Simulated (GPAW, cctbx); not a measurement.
# How far are the atoms of TlW3 from free atoms?

Question: by how much does bonding change the X-ray structure factors of TlW3, how firmly does DFT give the change, and what does a routine refinement make of it?

The start was made by putting kin elements into a known structure type; the compound need not exist, or be stable, in this form. All numbers below are calculated.

### 1. Find the equilibrium geometry

The density hangs on the geometry, so cell and atoms are relaxed first, with the symmetry held. The cutoff is set higher than for the density because stress converges slowly with plane waves.

Settings: GPAW 26.7.0, PBE, 570 eV, 4×4×4 k-points, Fermi–Dirac width 0.1 eV, BFGS to 0.03 eV/Å.

```text
cell
1.0
     4.535000000    0.000000000    0.000000000
     0.000000000    4.535000000    0.000000000
     0.000000000    0.000000000    4.535000000
Tl W
1 3
Direct
0.000000000 0.000000000 0.000000000
0.500000000 0.500000000 0.000000000
0.500000000 0.000000000 0.500000000
0.000000000 0.500000000 0.500000000
```

```console
$ OMP_NUM_THREADS=1 mpirun -n 4 gpaw python run.py > gpaw.log
```

```text
BFGS:    0      -30.562177        5.008443
BFGS:    1      -31.578080        4.446850
BFGS:    2      -33.240361        2.850607
BFGS:    3      -34.042182        0.605807
BFGS:    4      -34.071371        0.124954
BFGS:    5      -34.072717        0.004108
cell  4.0982 4.0982 4.0982  90.00 90.00 90.00
volume 68.830 A^3, largest force 0.000 eV/A, largest stress 0.04 GPa
```

The cell moved far, while the k-mesh and basis were chosen for the start, so the final shape may be somewhat biased.

After 5 steps the volume has changed by -26.2 % and the energy by -3.511 eV; the largest stress left is 0.04 GPa. It took 36 s on 4 cores of Arm Neoverse V1 (shared host), peak memory 0.8 GiB.

Relaxed structure: Pm-3m (no. 221), a = 4.0982 Å, b = 4.0982 Å, c = 4.0982 Å, α = 90.00°, β = 90.00°, γ = 90.00°.

| atom | mult. | x | y | z |
| --- | --- | --- | --- | --- |
| Tl1 | 1 | 0 | 0 | 0 |
| W1 | 3 | 1/2 | 1/2 | 0 |

### 2. The all-electron density

X-rays see the whole electron density, so the PAW density is rebuilt with its core regions. Subtracting spherical free atoms from the same code cancels the cores and leaves the deformation density Δρ, the part due to bonding.

Settings: PBE, 450 eV, 6×6×6 k-points, Fermi–Dirac width 0.1 eV; primitive cell of 4 atoms.

```console
$ OMP_NUM_THREADS=1 mpirun -n 4 gpaw python run.py > gpaw.log
```

```text
|iter:   1|       0s |  -35.021078 | +0.01 |       |
|iter:   2|       0s |  -34.823402 | -2.11 | -1.24 |
|iter:   3|       1s |  -34.020930 | -1.22 | -1.27 |
...
|iter:   8|       4s |  -33.975556c| -6.25 | -3.95 |
|iter:   9|       5s |  -33.975557c| -7.33 | -4.66c|
|iter:  10|       5s |  -33.975557c| -7.50c| -5.20c|
```

```text
grid (42, 42, 42)  electrons 303.000  moved by bonding 1.285 e
deformation density beyond 0.5 A of the nuclei: max 0.124, min -0.282 e/A^3
atom        x       y       z   Voronoi charge  moment
Tl1    0.0000  0.0000  0.0000      0.116       0.00
W 2    0.5000  0.5000  0.0000     -0.039       0.00
W 3    0.5000  0.0000  0.5000     -0.039       0.00
W 4    0.0000  0.5000  0.5000     -0.039       0.00
mean inner potential of superposed free atoms 34.426 V
total magnetic moment 0.000 muB
```

Deformation density in a plane through the shortest contact of the Tl atom at the origin, in 0.01 e/Å³ (clipped at ±99); x from -1.6 to 4.5 Å, y from 2.4 down to -2.4 Å:

```text
  1  -2  -6   2 -19   2  -6  -1   1  -6  -6  -4  -5  -7   1   0
  1   1  -2  -9 -18  -8  -1   1   1  -1  -5  -7  -5  -1   1   1
  1   1   1  -1  -3  -1   1   1   1   1   1   1   1   1   1   1
  1   1   1   1   0   1   1   1   1   1  -2  -6  -3   0   1   1
  1   1  -2  -7  -8  -7  -2   1   1  -2  -8 -22  -9  -2   0   1
 -1   1  -8  -2   .  -4  -7   1  -2  -9   4   .   4  -8  -3   1
 -3   0  -8   .   .   .  -8   1  -4 -21   .   .   . -22  -6   1
 -1   1  -8  -2   .  -4  -7   1  -2  -9   4   .   4  -8  -3   1
  1   1  -2  -7  -8  -7  -2   1   1  -2  -8 -22  -9  -2   0   1
  1   1   1   1   0   1   1   1   1   1  -2  -6  -3   0   1   1
  1   1   1  -1  -3  -1   1   1   1   1   1   1   1   1   1   1
  1   1  -2  -9 -18  -8  -1   1   1  -1  -5  -7  -5  -1   1   1
  1  -2  -6   2 -19   2  -6  -1   1  -6  -6  -4  -5  -7   1   0
```

Atoms in or within 0.15 Å of the plane: Tl (0.0, 0.0), W (2.9, 0.0) Å. Dots mark points within about 0.45 Å of a nucleus; large values next to them are atomic features.

W gains most (-0.04 e) and Tl loses most (+0.12 e), as electronegativity suggests. Along the shortest contact from the Tl atom at the map's origin, Tl–W at 2.90 Å, Δρ is 0.00 e/Å³ at the midpoint: little piles up between the atoms, as is usual in a metallic crystal, which this run finds. At the midpoints of other shortest contacts it is +0.07 (W–W, 2.90 Å) e/Å³. Point values carry grid noise of about 0.01 e/Å³. The run needed 10 iterations, 12 s.

### 3. From the density to structure factors

The Fourier components of Δρ, added to those of the free atoms, give the static X-ray structure factors; the Mott–Bethe relation turns them into the Fourier components V of the potential that fast electrons feel.

```text
static structure factors of the conventional cell: F in electrons, V (Mott-Bethe) in volts
   h  k  l      d  |F| table  |F| free   |F| DFT   change   |V| free  |V| DFT  change %
   0  1  0  4.0982     6.901     6.900     6.694   -0.206     0.112    0.342    205.9
   0  1  1  2.8979     6.599     6.617     6.583   -0.034     0.214    0.233      8.8
   1  1  1  2.3661   252.962   252.693   252.219   -0.474    18.755   18.932      0.9
   0  2  0  2.0491   243.462   243.092   242.528   -0.564    16.751   16.908      0.9
   0  2  1  1.8328     5.611     5.702     5.854    0.153     0.290    0.256    -11.8
   1  2  1  1.6731     5.398     5.484     5.462   -0.022     0.283    0.287      1.5
   0  2  2  1.4489   215.558   215.261   215.450    0.190    12.266   12.240     -0.2
   1  2  2  1.3661     5.014     5.048     4.858   -0.190     0.243    0.266      9.7
   0  3  0  1.3661     5.014     5.048     4.843   -0.205     0.243    0.268     10.5
   0  3  1  1.2960     4.935     4.953     4.941   -0.012     0.229    0.230      0.6
   1  3  1  1.2357   200.528   200.384   200.514    0.130    10.433   10.420     -0.1
   2  2  2  1.1830   196.246   196.134   196.351    0.217     9.960    9.940     -0.2
   0  3  2  1.1366     4.760     4.756     4.861    0.105     0.193    0.184     -4.7
   1  3  2  1.0953     4.714     4.711     4.842    0.131     0.183    0.172     -5.7
```

The largest X-ray change is -0.56 e on 020, 0.2 % of |F|. For electrons V goes as (Z − F)/g², so a change of F counts against Z − F, which is small at low angle and wherever the atoms' terms cancel: |V| of 010 moves by +205.9 % (0.11 to 0.34 V) against -3.0 % in |F|. The last three rows still change by up to 0.22 e, so the effect has not died out in this range. The tabulated Hartree–Fock atoms differ from the free DFT atoms by up to 0.37 e, so the choice of reference atom matters too.

### 4. Convergence

Cutoff and k-mesh: one is changed at a time, to find what the result needs.

| run | ΔF 020 (e) | ΔF 111 (e) | ΔF 222 (e) | q(W) (e) | moved (e) | time |
| --- | --- | --- | --- | --- | --- | --- |
| 450 eV 6×6×6 | -0.564 | -0.474 | +0.217 | -0.039 | 1.285 | 12 s |
| 250 eV 6×6×6 | -0.575 | -0.491 | +0.270 | -0.037 | 1.332 | 6.6 s |
| 350 eV 6×6×6 | -0.567 | -0.478 | +0.227 | -0.039 | 1.268 | 8.8 s |
| 750 eV 6×6×6 | -0.563 | -0.474 | +0.218 | -0.039 | 1.281 | 20 s |
| 450 eV 2×2×2 | -0.565 | -0.465 | +0.208 | -0.041 | 1.374 | 7.5 s |
| 450 eV 3×3×3 | -0.566 | -0.468 | +0.230 | -0.041 | 1.309 | 7.1 s |

Within 0.01 e of the base on all three: 450 eV 2×2×2 and 750 eV 6×6×6. The largest error, 0.053 e, comes with 250 eV 6×6×6. Times are from shared hosts.

### 5. What a spherical-atom refinement makes of it

Routine crystallography fits spherical atoms. To see the bias, intensities are simulated from tabulated atoms plus the DFT change ΔF, so that bonding alone can misfit (2324 reflections of the full sphere, merged to the counts below, to 0.5 Å, 1.5 % proportional noise plus counting noise, assumed isotropic U as listed, Δρ smeared by the mean U) and refined with cctbx over different ranges.

| range | data | R1 | GooF | U Tl1 (true 0.0022) | U W1 (true 0.0023) | largest shift (Å) | Δρ max, min (e/Å³) |
| --- | --- | --- | --- | --- | --- | --- | --- |
| all data | 86 | 0.0029 | 1.13 | 0.0022 | 0.0023 | 0.0000 | 0.48, -0.55 |
| low resolution, d > 0.84 | 23 | 0.0021 | 1.11 | 0.0022 | 0.0024 | 0.0000 | 0.13, -0.29 |
| high order, d < 0.75 | 54 | 0.0032 | 1.12 | 0.0022 | 0.0022 | 0.0000 | 0.45, -0.36 |
| occupancies free, d > 0.7 | 38 | 0.0026 | 1.21 | 0.0022 | 0.0023 | 0.0000 | 0.20, -0.43 |

With all data GooF is 1.13, so at this noise the bonding hardly shows; the top residual peak, near noise level, lies 1.51 Å from W and 2.12 Å from Tl. No U is off by more than 3 s.u. at low resolution. Symmetry fixes every coordinate, so the shifts are zero by construction. With Tl1 held at 1 and the scale free, the other occupancies refine to W1 1.000(0.001), within three s.u. of full.

### 6. Answer

Bonding moves 1.28 e in the primitive cell of TlW3 and changes the structure factors of the conventional cell in the table above by at most 0.56 e (020, 0.2 %), and among reflections above 2 % of the strongest by up to 3.0 % (010). The shortest bond, Tl–W, has Δρ = 0.00 e/Å³ at its midpoint, with no localised bond charge. Within 0.01 e of the base on all three: 450 eV 2×2×2 and 750 eV 6×6×6. The largest error, 0.053 e, comes with 250 eV 6×6×6. With all data GooF is 1.13, so at this noise the bonding hardly shows. Limits: static density, frozen cores, no spin–orbit coupling.

[Outputs are excerpts: Python notices, other lines and further rows are left out; steps that failed or that the build refused (PBEsol, TPSS) are not shown.]

[Logs are printed without paths, hosts, clocks, repeated set-up lines and the standing remarks that a program may print on its own settings, such as how far it seeks lower states.]
